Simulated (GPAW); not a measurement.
# An Al chain with one Au atom in line: converging a transmission

Aim: the cheapest settings that leave the conductance of an Al chain with one Au atom in line unchanged.

Calculated with GPAW 26.7.0; GPAW LCAO, PAW setups; Landauer transmission from Green's functions with principal layers (ASE), zero bias.

### Step 1. The structure

The cell holds 13 atoms: 12 Al and 1 Au. Its edges and angles: a = 9.000 Å, b = 9.000 Å, c = 31.233 Å, α = 90.0°, β = 90.0°, γ = 90.0°. Regions: left lead, 6 atoms (6 Al); channel, 1 atom (1 Au); right lead, 6 atoms (6 Al). Vacuum lies along a and b. The structure is stacked along c, and the current runs across the ab planes.

### Step 2. Base settings

All settings start at ordinary values; they are then varied in turn, with meshes following the cell where its length changes.

File run.py:

```python
import json
import numpy as np
from ase import Atoms
from ase.transport.calculators import TransportCalculator
from gpaw import GPAW, FermiDirac
from gpaw.lcao.tools import get_lcao_hamiltonian
from scipy.linalg import eigh

# The junction with lead layers at both ends, along the third cell vector
device = Atoms(
    ['Al', 'Al', 'Al', 'Al', 'Al', 'Al', 'Au', 'Al', 'Al', 'Al', 'Al', 'Al', 'Al'],
    positions=[
        [4.50000, 4.50000, 1.20000],
        [4.50000, 4.50000, 3.60000],
        [4.50000, 4.50000, 6.00000],
        [4.50000, 4.50000, 8.40000],
        [4.50000, 4.50000, 10.80000],
        [4.50000, 4.50000, 13.20000],
        [4.50000, 4.50000, 15.61630],
        [4.50000, 4.50000, 18.03260],
        [4.50000, 4.50000, 20.43260],
        [4.50000, 4.50000, 22.83260],
        [4.50000, 4.50000, 25.23260],
        [4.50000, 4.50000, 27.63260],
        [4.50000, 4.50000, 30.03260]],
    cell=[[9.0, 0.0, 0.0], [0.0, 9.0, 0.0], [0.0, 0.0, 31.2326]],
    pbc=True)

# One principal layer of the lead: the first 4 atoms of the device
lead = Atoms(
    ['Al', 'Al', 'Al', 'Al'],
    positions=[
        [4.50000, 4.50000, 1.20000],
        [4.50000, 4.50000, 3.60000],
        [4.50000, 4.50000, 6.00000],
        [4.50000, 4.50000, 8.40000]],
    cell=[[9.0, 0.0, 0.0], [0.0, 9.0, 0.0], [0.0, 0.0, 9.6]],
    pbc=True)

settings = dict(mode='lcao', basis='szp(dzp)', xc='PBE', h=0.2,
                occupations=FermiDirac(0.1), maxiter=250,
                mixer=dict(beta=0.1, nmaxold=8, weight=100.0),
                convergence=dict(density=0.0001))
energies = np.arange(-2, 2 + 1e-9, 0.05)
eta = 0.0001
n1, n2 = 1, 1
# k and -k transmit alike, so half of the mesh across the current serves
mesh = [(i, j) for i in range(n1) for j in range(n2) if (i, j) <= (-i % n1, -j % n2)]
weights = np.array([1 if (i, j) == (-i % n1, -j % n2) else 2 for i, j in mesh]) / (n1 * n2)

# [... helper functions left out ...]
fermi_lead = ground_state(lead, (1, 1, 12), 'lead.txt')
fermi_device = ground_state(device, (1, 1, 3), 'device.txt')
# [... loop over the mesh left out, but for ...]
        # Shift the lead onto the potential of the device's first layer
        shift = ((H[:, 0, 0] - H0[:, 0, 0]) / S0[0, 0]).real.mean()
# [...]
kT = 8.617333e-5 * 77
bias = [0.1, 0.2, 0.5, 1.0, 1.5, 2.0]
# [... integrals and printing left out ...]
```

Launch:

```console
OMP_NUM_THREADS=1 OPENBLAS_NUM_THREADS=2 python run.py
```

Then come: width of the vacuum box; varying the width of the vacuum box, box 6 × 6 Å; varying the width of the vacuum box, box 7.5 × 7.5 Å; varying the width of the vacuum box, box 11 × 11 Å; varying the width of the vacuum box, box 13 × 13 Å; convergence in the width of the vacuum box; varying the energy step: de = 0.2; varying the energy step: de = 0.1; varying the energy step: de = 0.025; energy step: de = 0.0125; convergence in the energy step; grid spacing: h = 0.3; varying the grid spacing; grid spacing: h = 0.22; grid spacing: h = 0.16; convergence in the grid spacing; varying the smearing: width = 0.01; varying the smearing: width = 0.03; smearing: width = 0.2; varying the smearing: width = 0.4; convergence in the smearing. Settings of the main run: szp(dzp) basis, PBE, grid spacing 0.2 Å, smearing width 0.1 eV, energies (-2, 2, 0.05) eV, broadening 0.0001 eV, 1×1×3 SCF mesh, 12 k-points along the leads, period 9.6 Å, temperature 77 K, bias (0.1, 0.2, 0.5, 1, 1.5, 2) V.

What does the calculation give for the conductance at the base settings and range over the smearing?

Current over bias at the lowest bias computed gives the conductance there: 50.4 μS, or 0.651 G₀ with G₀ = 2e²/h = 77.5 μS. At the base settings the conductance, averaged at 77 K, is 0.658 G₀. In the width of the vacuum box, 9 Å already gives the conductance within 3 % of the finest value tried; currents at finite bias may need more.

* conductance at the base settings: 0.658 G₀
* range over the width of the vacuum box (5 to 13 Å): 0.641 to 0.852 G₀
* range over the energy step (0.0125 to 0.2 eV): 0.647 to 0.660 G₀
* range over the grid spacing (0.14 to 0.3 Å): 0.657 to 0.658 G₀
* range over the smearing (0.01 to 0.4 eV): 0.329 to 0.872 G₀

In the energy step, no value tried moves the conductance by 3 %. In the grid spacing, no value tried moves the conductance by 3 %. The smearing of the SCF moves the conductance between 0.329 and 0.872 G₀; a narrow width also needs more k-points. Over the ranges tried, the smearing moves it most, counted as a ratio. The geometry was built from estimated bond lengths and not relaxed, so the numbers describe this model structure. The run had no spin polarisation, so a magnetic state, which chains and small molecules with open shells often have, wasn't tested. Spin-orbit coupling is left out, which matters for the heavy atoms here. An evenly spaced straight chain is an idealisation: free chains tend to dimerise, zigzag or, where a band edge lies near the Fermi level, turn magnetic. The currents use the zero-bias T(E) throughout, which holds only while the bias is small against the distance to the nearest feature.

Measured cost of this study's runs, whether or not they are used above (GPAW, transmission, PBE, LCAO, Al12Au, 13 atoms, k-mesh 1×1×3, basis szp(dzp), transverse mesh 1×1): 19 runs, 13 to 88 s each, on 2 threads of Arm Neoverse V2, shared host.

[Logs are printed without paths, hosts, clocks, repeated set-up lines and the standing remarks that a program may print on its own settings, such as how far it seeks lower states.]

[Hosts, paths, dates, database ids (printed as entryN), source tags and the programs' standing remarks are cut or masked in the printed files.]
